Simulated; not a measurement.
**ZrGeTe3 (built on the sites of a database entry of ZrPbO3): following an unstable mode**

Aim: this structure of ZrGeTe3 (built on the sites of a database entry of ZrPbO3) is to be tested for unstable modes, and one is followed downhill.

Method: DFT PBEsol, scalar-relativistic, plane waves, PAW.

The structure was built from a prototype and need not be the compound's stable phase.

**1. The starting structure**

The structure is cubic, space group Pm-3m (No. 221). Conventional cell: a = 5.495 Å, b = 5.495 Å, c = 5.495 Å, α = 90.00°, β = 90.00°, γ = 90.00°. Zr has 6 Te at 2.75 Å nearest. Nearest to Ge lie 12 Te at 3.89 Å. Nearest to Te lie 2 Zr at 2.75 Å. Farther neighbours and most contacts between anions are not listed.

**2. The dispersion**

The cell comes from relaxations at this level that are not shown. Stability and thermal properties need the whole zone. Linear response on a 2×2×2 q mesh gives force constants as far as a supercell of that size would.

input.yaml

```yaml
crystal:
  lattice:
    - [5.4945053089, 0.0, 0.0]
    - [0.0, 5.4945053089, 0.0]
    - [0.0, 0.0, 5.4945053089]
  atoms:
    - { symbol: Zr, position: [0.0, 0.0, 0.0] }
    - { symbol: Ge, position: [0.5, 0.5, 0.5] }
    - { symbol: Te, position: [0.5, 0.0, 0.0] }
    - { symbol: Te, position: [0.0, 0.0, 0.5] }
    - { symbol: Te, position: [0.0, 0.5, 0.0] }
kpoints:
  mp_grid: { grid: [6, 6, 6] }
hamiltonian:
  xc: pbesol
scf:
  occupations: { method: methfessel_paxton, width: 0.15 }
output:
  eigenvalues: true
phonons:
  method: dfpt
  qmesh: [2, 2, 2]
  temperatures: { t_max: 1000, t_step: 50 }
  qpath:
    path:
      - [[0.0, 0.0, 0.0], [0.0, 0.5, 0.0], [0.5, 0.5, 0.0], [0.0, 0.0, 0.0], [0.5, 0.5, 0.5], [0.0, 0.5, 0.0]]
      - [[0.5, 0.5, 0.5], [0.5, 0.5, 0.0]]
    npoints: 10
```

Launch:

```sh
$ dft run input.yaml --threads 8 --pin off --max-ram 14336MiB --backend cpu --events-out ev --progress --plain --runs-dir out
```

Numbers of over 12 decimals in the logs are rounded to 6 here.

Output:

```text
Engine: dft, aarch64-unknown-linux-gnu
Pseudopotentials: kind: paw
Pseudopotential: Zr, paw, valence charge 12, recommended cutoff 420 eV (normal), Zr.paw
Pseudopotential: Ge, paw, valence charge 14, recommended cutoff 420 eV (normal), Ge.paw
Pseudopotential: Te, paw, valence charge 16, recommended cutoff 420 eV (normal), Te.paw
Functional definition: PBEsol
  exchange = pbesol_x
  correlation = pbesol_c
Crystal: 5 atoms, lattice volume = 165.877 Å³
Basis set: ecut = 420 eV, 3239 PW (Γ), exchange–correlation on 80×80×80 points (8 copies of the dense FFT grid, shifted against one another)
Bands: 45, of which v1, the nominal top of the filled ones, is band 37 counted from 1 (36 counted from 0)
Symmetry: 48 space group operations
k-points: 20 of 216
Non-local potential: Zr, projectors of the file, l = 0: 3, l = 1: 2, l = 2: 2, l = 3: 2
Non-local potential: Ge, projectors of the file, l = 0: 2, l = 1: 2, l = 2: 3, l = 3: 1
Non-local potential: Te, projectors of the file, l = 0: 2, l = 1: 2, l = 2: 2, l = 3: 2
PAW form: soft (Blöchl's): semilocal exchange-correlation on the pseudo side does not see the compensation charge
PAW frozen core: Zr, regenerated for the run's functional, and the local potential with it (the file was generated under x = pbe(κ = 0.804, μ = 0.219515), c = pbe(β = 0.066725))
PAW frozen core: Ge, regenerated for the run's functional, and the local potential with it (the file was generated under x = pbe(κ = 0.804, μ = 0.219515), c = pbe(β = 0.066725))
PAW frozen core: Te, regenerated for the run's functional, and the local potential with it (the file was generated under x = pbe(κ = 0.804, μ = 0.219515), c = pbe(β = 0.066725))
PAW one-centre angular grid: Zr, 590 points (default); XC on 64 Gauss nodes
PAW one-centre angular grid: Ge, 590 points (default); XC on 64 Gauss nodes
PAW one-centre angular grid: Te, 590 points (default); XC on 64 Gauss nodes
Initial density: superposition of atomic densities (neutral atoms: chi_scale 0, normalization atom), corrected by the library's trained network
Initial wavefunctions: pseudopotential atomic-orbital guess
Functional: x = pbesol(κ = 0.804, μ = 0.123457), c = pbesol(β = 0.046)
SCF iter   1: F=—  HF=-29085.830716 eV  |F-HF|=—  |Δ(HF+E_count)|=         —  Δρ=2.47e-3  dr2=1.69e-2  ethr=1.77e-3  ⟨swp⟩=6.7  Hψ=3615  notcnv=0
preconditioner: auto → LDOS  [metal: Δε(μ)=0.018 eV  Ē_g=6.660 eV  σ=0.150 eV  W_gap=0.10  n_scr=32 (ndim 8)  ℏωp=14.7 eV  f_vac=0.017  D(μ)=6.69/eV (n_scr^D=56)  β→1.0]
SCF iter   2: F=—  HF=-29085.828067 eV  |F-HF|=—  |Δ(HF+E_count)|=   2.65e-3  S|Δr|=    0.00e0  Δρ=1.06e-3  dr2=2.40e-3  ethr=2.29e-5  ⟨swp⟩=2.0  Hψ=1803  notcnv=0
SCF iter   3: F=—  HF=-29085.827760 eV  |F-HF|=—  |Δ(HF+E_count)|=   3.07e-4  S|Δr|=    0.00e0  Δρ=4.84e-4  dr2=7.31e-4  ethr=3.24e-6  ⟨swp⟩=2.0  Hψ=1619  notcnv=0
SCF iter   4: F=—  HF=-29085.827496 eV  |F-HF|=—  |Δ(HF+E_count)|=   2.64e-4  S|Δr|=    0.00e0  Δρ=1.97e-4  dr2=7.02e-5  ethr=9.88e-7  ⟨swp⟩=2.0  Hψ=1148  notcnv=0  defer=1
SCF iter   5: F=—  HF=-29085.827480 eV  |F-HF|=—  |Δ(HF+E_count)|=   1.69e-5  S|Δr|=    0.00e0  Δρ=6.52e-5  dr2=1.26e-5  ethr=9.49e-8  ⟨swp⟩=2.0  Hψ=1619  notcnv=0
SCF iter   6: F=—  HF=-29085.827476 eV  |F-HF|=—  |Δ(HF+E_count)|=   3.77e-6  S|Δr|=    0.00e0  Δρ=2.00e-5  dr2=1.05e-6  ethr=1.71e-8  ⟨swp⟩=2.0  Hψ=1053  notcnv=0
SCF iter   7: F=—  HF=-29085.827477 eV  |F-HF|=—  |Δ(HF+E_count)|=   8.11e-7  S|Δr|=    0.00e0  Δρ=3.98e-6  dr2=4.29e-8  ethr=1.42e-9  ⟨swp⟩=2.0  Hψ=1606  notcnv=0
SCF iter   8: F=—  HF=-29085.827477 eV  |F-HF|=—  |Δ(HF+E_count)|=  2.33e-10  S|Δr|=    0.00e0  Δρ=7.18e-7  dr2=1.78e-9  ethr=5.80e-11  ⟨swp⟩=2.0  Hψ=1368  notcnv=0
SCF iter   9: F=—  HF=-29085.827477 eV  |F-HF|=—  |Δ(HF+E_count)|=    0.00e0  S|Δr|=    0.00e0  Δρ=1.10e-7  dr2=4.39e-11  ethr=2.40e-12  ⟨swp⟩=2.0  Hψ=1447  notcnv=0
SCF iter  10: F=-29085.827477 eV  HF=-29085.827477 eV  |F-HF|=7.28e-12  |Δ(HF+E_count)|=  1.46e-11  S|Δr|=    0.00e0  Δρ=1.27e-8  dr2=3.58e-13  ethr=1.00e-12  ⟨swp⟩=10.8  Hψ=4565  notcnv=0
SCF 1 converged in 10 iterations: F = -29085.827477 eV  dr2 = 3.58e-13
  greatest PAW one-centre occupation: 0.998 electrons in one spin orbital (limit 2), on the Ge atom at site 1 (counted from 0), in its partial waves of l = 2
Initial density: read from a saved state, or passed on in memory by an earlier SCF of this step, an earlier step, the calling program or the single point that the run made first
iter 1 solved again at ethr=3.21e-7 eV; its pass at ethr=3.10e-3 eV (dr2=2.38e-4 eV) is discarded
SCF iter   1: F=—  HF=-29085.827476 eV  |F-HF|=—  |Δ(HF+E_count)|=         —  Δρ=8.24e-7  dr2=7.66e-10  ethr=3.21e-7  ⟨swp⟩=3.2  Hψ=5739  notcnv=0
eigensolver tolerance schedule: the retry pair's looser diagonalisation over-reported the residual by 310354.49 of it (diagonalisation noise at an unbounded share of the residual, at the tolerance the schedule requests for it); recorded, not acted on — ethr = c·dr2/N_el stays at c = 1.0e-1
preconditioner: auto → LDOS  [metal: Δε(μ)=0.004 eV  Ē_g=6.656 eV  σ=0.150 eV  W_gap=0.02  n_scr=32 (ndim 8)  ℏωp=14.7 eV  f_vac=0.016  D(μ)=6.93/eV (n_scr^D=56)  β→1.0]
SCF iter   2: F=—  HF=-29085.827477 eV  |F-HF|=—  |Δ(HF+E_count)|=   6.26e-7  S|Δr|=    0.00e0  Δρ=9.71e-7  dr2=1.18e-9  ethr=1.03e-12  ⟨swp⟩=4.7  Hψ=3004  notcnv=0
SCF iter   3: F=—  HF=-29085.827477 eV  |F-HF|=—  |Δ(HF+E_count)|=  6.37e-10  S|Δr|=    0.00e0  Δρ=4.56e-7  dr2=2.31e-10  ethr=1.03e-12  ⟨swp⟩=3.0  Hψ=1742  notcnv=0
SCF iter   4: F=—  HF=-29085.827477 eV  |F-HF|=—  |Δ(HF+E_count)|=  2.91e-11  S|Δr|=    0.00e0  Δρ=3.20e-7  dr2=1.12e-10  ethr=1.00e-12  ⟨swp⟩=1.0  Hψ=900  notcnv=0
SCF iter   5: F=—  HF=-29085.827477 eV  |F-HF|=—  |Δ(HF+E_count)|=  2.91e-11  S|Δr|=    0.00e0  Δρ=2.03e-7  dr2=4.46e-11  ethr=1.00e-12  ⟨swp⟩=1.0  Hψ=900  notcnv=0
SCF iter   6: F=—  HF=-29085.827477 eV  |F-HF|=—  |Δ(HF+E_count)|=  7.28e-12  S|Δr|=    0.00e0  Δρ=1.54e-7  dr2=2.67e-11  ethr=1.00e-12  ⟨swp⟩=1.0  Hψ=900  notcnv=0
SCF iter   7: F=—  HF=-29085.827477 eV  |F-HF|=—  |Δ(HF+E_count)|=  1.46e-11  S|Δr|=    0.00e0  Δρ=1.16e-7  dr2=1.54e-11  ethr=1.00e-12  ⟨swp⟩=1.0  Hψ=900  notcnv=0
SCF iter   8: F=-29085.827477 eV  HF=-29085.827477 eV  |F-HF|=2.91e-11  |Δ(HF+E_count)|=  7.28e-12  S|Δr|=    0.00e0  Δρ=8.36e-8  dr2=8.22e-12  ethr=1.00e-12  ⟨swp⟩=2.8  Hψ=1752  notcnv=0
SCF 2 converged in 8 iterations: F = -29085.827477 eV  dr2 = 8.22e-12
phonons: the bands overlap, so this run is a metal and interpolates without the dipole-dipole term. If the crystal is really an insulator or semiconductor, its LO-TO splitting is missing
NSCF: frozen V_eff on 20 k-points
WARN: eigensolver did not converge (k=15): 1 band(s) unlocked after 20 sweeps at ethr=1.57e-12 eV (storage-precision floor; scheduled 1.00e-12 eV) (lowest unlocked band 44, counted from 0; max residual 5.09e-6 eV among the unlocked bands, 5.09e-6 eV over every band; other slots of this pass that fall short are told together in one closing line; warning suppressed until the next SCF loop or pass starts)
NSCF: frozen V_eff on 64 k-points
DFPT response loops at q = (0, 0, 0) (fractional): preconditioner auto → Kerker (q_TF=auto, 2.385 Å⁻¹) (partly filled bands, converged f_vac=0.016); β = 1.00, the filter's whole step (`scf.mixing.beta` (0.50) is not read by the response loops under this deck's `scf.mixing.preconditioner`; to damp them name `kerker` or `kerker_dos`, under which they read `scf.mixing.beta`, and type it under 1.00, their step now; both keys bind the ground state too); Broyden in place of MSR1
NSCF: frozen V_eff on 128 k-points
DFPT response loops at q = (0, 0, -0.5) (fractional): mixed as the last ones told, above
NSCF: frozen V_eff on 128 k-points
DFPT response loops at q = (0, -0.5, -0.5) (fractional): mixed as the last ones told, above
NSCF: frozen V_eff on 128 k-points
DFPT response loops at q = (-0.5, -0.5, -0.5) (fractional): mixed as the last ones told, above
SCF converged after 10 iterations
Stability not checked: this state was not tested for a lower state beside it, because cold or Methfessel-Paxton smearing, or corrected tetrahedra, fill the levels in a way that the test cannot read (fill_not_monotonic; see scf.lower_state_search)
Free energy (F): -29085.827477 eV
Harris-Foulkes:  -29085.827477 eV  (|F-HF|=7.28e-12)
Internal energy: -29085.818774 eV  (E = F + TS)
E sigma→0 (E₀):  -29085.825301 eV
Entropy (-TS):   -0.008702 eV (-1.740 meV/atom)
Fermi energy:    7.796015 eV
--- Per-component energies (eV) ---
  E_band       = -1165.390595
  E_kinetic    = 983.515294
  E_local      = -7562.502935  (includes V_loc(G=0)·N_el)
  E_nonlocal   = -428.053605
  E_hartree    = 3965.195928
  E_xc         = -602.800986
  E_vxc        = -563.734398  (∫ρ·V_xc dr)
  E_paw        = -18627.696012  (= ΣΔE_a)
  E_vpaw       = -1525.006476  (= ΣTr[D̂ρ^β])
  E_aug_tail   = -0.000316  (compensation charges beyond the density's cutoff)
  E_ewald      = -6815.684244
  E_core_change = 2.208102  (= ΣΔE_core)
  E_smearing   = -0.008702  (= −TS)
  E_closure    = 0.000000  (closes the sum)
  Σ components = -29085.827477   (vs F -29085.827477, Δ=0.00e0)
--- Band table (eV; the first three rows and the last of 20) ---
  k-point 0: bands = [... 33 lower, 6.8252, 7.1817, 7.1817, 7.1817, 7.7462, 7.7462, 7.7462, 9.4579, ... 4 higher]
  k-point 1: bands = [... 33 lower, 6.5899, 6.6683, 7.1406, 7.1406, 7.7592, 8.3844, 8.3844, 8.8020, ... 4 higher]
  k-point 2: bands = [... 33 lower, 6.1316, 6.3976, 7.2958, 7.2958, 7.7858, 7.9724, 8.4941, 8.4941, ... 4 higher]
  k-point 19: bands = [... 33 lower, 4.3182, 8.3320, 8.3320, 8.3320, 8.4503, 8.4503, 8.4503, 10.9905, ... 4 higher]
--- Phonons (Γ-DFPT): 4 representative perturbations + reference (Σ response iterations 12) ---
  ASR residual: 1.022e-4 → 0.000e0 eV/Å²; symmetrization residual: 2.427e-5 eV/Å²
  ASR residual per site (eV/Å²): 1.93e-5 1.69e-5 1.02e-4 1.02e-4 1.02e-4
  Γ frequencies (cm⁻¹): -117.98 -117.98 -117.98 -79.71 -79.71 -79.71 -52.22 -52.22 -52.22 0.00 0.00 0.00 215.55 215.55 215.55
--- Phonons (arbitrary-q DFPT): 4 irreducible q on the 2×2×2 mesh ---
  q = [0.0000, 0.0000, 0.0000] (star 1, of the zone-centre solve; hermiticity 3.88e-6, symmetrization 7.17e-12): -117.98 -117.98 -117.98 -79.71 -79.71 -79.71 -52.22 -52.22 -52.22 -0.00 0.00 0.00 215.55 215.55 215.55
  q = [0.0000, 0.0000, -0.5000] (star 3, 9 solved perturbations in 504 linear systems a pass and spin channel, the states on 64 of 216 k-point pairs; hermiticity 1.10e-6, symmetrization 1.87e-11): -113.47 -113.47 -89.44 -80.90 -70.49 -70.49 -46.34 -46.34 -27.91 10.16 10.16 173.75 184.69 219.10 219.10
  q = [0.0000, -0.5000, -0.5000] (star 3, 9 solved perturbations in 504 linear systems a pass and spin channel, the states on 64 of 216 k-point pairs; hermiticity 2.12e-6, symmetrization 3.71e-12): -122.40 -122.40 -102.92 -92.43 -52.86 -45.76 -45.76 -31.02 -31.02 55.47 161.05 164.79 164.79 194.02 222.06
  q = [-0.5000, -0.5000, -0.5000] (star 1, 4 solved perturbations in 184 linear systems a pass and spin channel, the states on 64 of 216 k-point pairs; hermiticity 1.89e-6, symmetrization 2.51e-11): -110.21 -110.21 -110.21 -91.91 -91.91 -91.91 62.08 62.08 62.08 155.53 155.53 155.53 156.00 156.00 204.12
  sum rule: each row above includes the acoustic sum rule's correction from the zone centre's row sums; it moved no ω² by more than (0.47 cm⁻¹)²
  mesh force constants: q→R imaginary residual 4.58e-18; ASR residual 1.022e-4 → 0.000e0 eV/Å²; symmetrization residual 8.882e-15 eV/Å²
  interpolated dispersion: 62 rows × 15 modes
  density of states and harmonic sums: on the 12×12×12 q-mesh, interpolated from the force constants of a 2×2×2 supercell (no non-analytic term)
  largest difference from the sums on the solved wave vectors: F 2.78e-1 eV, S 3.87e-4 and C_V 1.11e-4 eV/K
  zero-point energy: 0.058178 eV/cell   skipped modes (ω ≤ 0): 665, of them read as no rigid motion or as one in doubt: 662 (7.732e0 modes/cell left out, lowest -122.40 cm⁻¹)   left out of the sums: 5.16e-1 of the cell's modes: C_V's classical limit lies that fraction below 3 k_B per atom; for a crystal, a wire or a layer, F and S can be off by more, and a phonons.interpolated_qmesh denser along its periods is the remedy for the sampling
```

Elapsed: 2.6 min, on 8 threads of Arm Neoverse V2, shared host; peak memory 1.8 GiB.

In the SCF lines HF is the Harris–Foulkes energy and dr2 the Hartree energy of the density residual, in eV; the loop may stop once dr2 is under the threshold and the program's other checks hold. Hψ counts applications of the Hamiltonian.

This step gave:

- volume per atom: 33.18 Å³
- gap on the k-mesh: 0 eV
- sum-rule residual before enforcement: 1.02e-4 eV/Å²
- lowest frequency on the path: -122.4 cm⁻¹
- point group: m-3m
- highest frequency on the path or at a solved wavevector: 222.1 cm⁻¹
- highest optical mode at the zone centre (no LO-TO term): 215.6 cm⁻¹
- lowest optical zone-centre mode: -118.0 cm⁻¹
- lowest mode on the q mesh (acoustic modes at Γ apart): -122.4 cm⁻¹

Frequencies (cm⁻¹) solved at each irreducible wavevector; negative means imaginary. Frequencies by wavevector, by row:

```csv
q in reciprocal lattice units,star,mode 1,mode 2,mode 3,mode 4,mode 13,mode 14,mode 15
0 0 0,1,-118,-118,-118,-79.7,215.6,215.6,215.6
0 0 -0.5,3,-113.5,-113.5,-89.4,-80.9,184.7,219.1,219.1
0 -0.5 -0.5,3,-122.4,-122.4,-102.9,-92.4,164.8,194,222.1
-0.5 -0.5 -0.5,1,-110.2,-110.2,-110.2,-91.9,156,156,204.1
```

Interpolated from a 2×2×2 q mesh. The phonon branches at the labelled points (cm⁻¹):

```csv
point,branch 1,branch 2,branch 3,branch 4,branch 12,branch 13,branch 14,branch 15
Γ,-118,-118,-118,-80,0,216,216,216
halfway,-116,-116,-105,-80,102,210,217,217
X,-114,-114,-89,-81,174,185,219,219
halfway,-118,-111,-104,-92,169,180,212,221
M,-122,-122,-103,-92,165,165,194,222
halfway,-118,-111,-107,-87,103,205,214,219
Γ,-118,-118,-118,-80,0,216,216,216
halfway,-114,-114,-104,-87,104,205,205,218
R,-110,-110,-110,-92,156,156,156,204
halfway,-112,-111,-111,-91,165,176,205,217
X,-114,-114,-89,-81,174,185,219,219
jump to R,-110,-110,-110,-92,156,156,156,204
halfway,-116,-116,-102,-98,160,160,187,214
M,-122,-122,-103,-92,165,165,194,222
```

Symmetry leaves 4 wavevectors to solve. The lowest mode among them, the acoustic zeros apart, lies at q = (0, -0.5, -0.5) and is imaginary, 122.4i cm⁻¹, so the energy falls along it.

**3. The mode frozen in, largest atomic shift 0 Å**

The mode followed lies at Γ with frequency 118.0i cm⁻¹ and is 3-fold degenerate, one of the unstable modes though not the softest. At small amplitude the distorted cell has space group no. 38 by a symmetry search on the positions. The undistorted cell that holds it gives the zero of energy on the same k mesh.

input.yaml, the sections that differ from step 2:

```yaml
output:
  forces: true
  stress: true
  eigenvalues: true
# crystal, kpoints, hamiltonian, scf: as in step 2
# phonons: removed
```

Output:

```text
[...]
Crystal: 5 atoms, lattice volume = 165.877 Å³
Basis set: ecut = 420 eV, 3239 PW (Γ), exchange–correlation on 80×80×80 points (8 copies of the dense FFT grid, shifted against one another)
Bands: 45, of which v1, the nominal top of the filled ones, is band 37 counted from 1 (36 counted from 0)
Symmetry: 48 space group operations
[...]
k-points: 20 of 216
[...]
k-point 0: bands = [... 33 lower, 6.8252, 7.1817, 7.1817, 7.1817, 7.7462, 7.7462, 7.7462, 9.4580, ... 4 higher]
  k-point 1: bands = [... 33 lower, 6.5900, 6.6683, 7.1407, 7.1407, 7.7593, 8.3845, 8.3845, 8.8020, ... 4 higher]
  k-point 2: bands = [... 33 lower, 6.1316, 6.3976, 7.2958, 7.2958, 7.7859, 7.9725, 8.4942, 8.4942, ... 4 higher]
  k-point 19: bands = [... 33 lower, 4.3182, 8.3320, 8.3320, 8.3320, 8.4503, 8.4503, 8.4503, 10.9906, ... 4 higher]
[key lines of the parts left out:]
SCF converged after 7 iterations
Free energy (F): -29085.827477 eV
Fermi energy:    7.796060 eV
P = ⅓ Tr σ = 0.0097 GPa (0.097 kbar)
```

Elapsed: 1.4 s, on 8 threads; peak memory 0.71 GiB.

This step gave:

```yaml
pressure: 0.009740 GPa
energy_from_the_undistorted_cell: 0 meV/atom
```

The run ends at a pressure of 0.01 GPa.

**4. The mode frozen in, largest atomic shift 0.6 Å**

The atoms are moved along the unstable eigenvector, the largest shift by 0.6 Å, with the cell fixed.

input.yaml, the sections that differ from step 3:

```yaml
crystal:
  lattice:
    - [5.4945053089, 0.0, 0.0]
    - [0.0, 5.4945053089, 0.0]
    - [0.0, 0.0, 5.4945053089]
  atoms:
    - { symbol: Zr, position: [0.0, 0.0067518397, 0.0067518397] }
    - { symbol: Ge, position: [0.5, 0.5772160631, 0.5772160631] }
    - { symbol: Te, position: [0.5, -0.0232450674, -0.0232450674] }
    - { symbol: Te, position: [0.0, -0.0232450674, 0.4977117728] }
    - { symbol: Te, position: [0.0, 0.4977117728, -0.0232450674] }
# kpoints, hamiltonian, scf, output: as in step 3
```

Output:

```text
[...]
Crystal: 5 atoms, lattice volume = 165.877 Å³
Basis set: ecut = 420 eV, 3239 PW (Γ), exchange–correlation on 80×80×80 points (8 copies of the dense FFT grid, shifted against one another)
Bands: 45, of which v1, the nominal top of the filled ones, is band 37 counted from 1 (36 counted from 0)
Symmetry: 4 space group operations
[...]
k-points: 52 of 216 (time reversal used)
[...]
k-point 0: bands = [... 33 lower, 6.7418, 7.0194, 7.1053, 7.2543, 7.7936, 7.8015, 8.0033, 8.9447, ... 4 higher]
  k-point 1: bands = [... 33 lower, 6.3924, 6.6631, 6.9721, 7.1725, 7.8130, 8.3208, 8.3952, 8.8252, ... 4 higher]
  k-point 2: bands = [... 33 lower, 6.0390, 6.2485, 7.0356, 7.1044, 7.8596, 8.1139, 8.7788, 9.0205, ... 4 higher]
  k-point 51: bands = [... 33 lower, 4.3820, 7.8681, 8.2746, 8.3518, 8.5160, 8.5350, 8.8327, 10.8515, ... 4 higher]
[key lines of the parts left out:]
SCF converged after 7 iterations
Free energy (F): -29086.630536 eV
Fermi energy:    7.908703 eV
P = ⅓ Tr σ = 0.6097 GPa (6.097 kbar)
```

The job ended after 4.5 s (8 threads; peak memory 0.76 GiB; 33 s of CPU time).

This step gave:

```yaml
pressure: 0.6097 GPa
energy_from_the_undistorted_cell: -161.1 meV/atom
```

The energy, extrapolated to zero smearing, is -161.15 meV/atom against the undistorted cell.

The run ends at a pressure of 0.61 GPa, with forces up to 1.7 eV/Å.

**5. Energy along the mode, all amplitudes (two of the runs are shown above)**

An imaginary frequency means negative curvature, so the energy should fall and then rise again as anharmonic terms take over.

This step gave:

* depth at the lowest point sampled: 161.1 meV/atom
* largest atomic shift at that point: 0.6 Å

The energy from the parent by largest atomic shift:

| largest atomic shift (Å) | energy from the parent (meV/atom) |
| --- | --- |
| 0.000 | 0 |
| 0.040 | -0.795 |
| 0.080 | -3.19 |
| 0.140 | -9.78 |
| 0.220 | -24.2 |
| 0.320 | -50.7 |
| 0.450 | -97.1 |
| 0.600 | -161 |

Displacement at unit largest shift by atom:

| atom | x (Å) | y (Å) | z (Å) | size |
| --- | --- | --- | --- | --- |
| Zr1 | 0.000 | 0.062 | 0.062 | 0.088 |
| Ge2 | 0.000 | 0.707 | 0.707 | 1.000 |
| Te3 | 0.000 | -0.213 | -0.213 | 0.301 |
| Te4 | 0.000 | -0.213 | -0.021 | 0.214 |
| Te5 | 0.000 | -0.021 | -0.213 | 0.214 |

The lowest of the steps tried is the last one, at 0.6 Å, 161 meV/atom below the parent; the bottom of the well need not coincide with a step.

[end of part 1 of 3]

[Logs are printed without paths, hosts, clocks, repeated set-up lines and the standing remarks that a program may print on its own settings, such as how far it seeks lower states.]

[Hosts, paths, dates, database ids (printed as entryN), source tags and the programs' standing remarks are cut or masked in the printed files.]
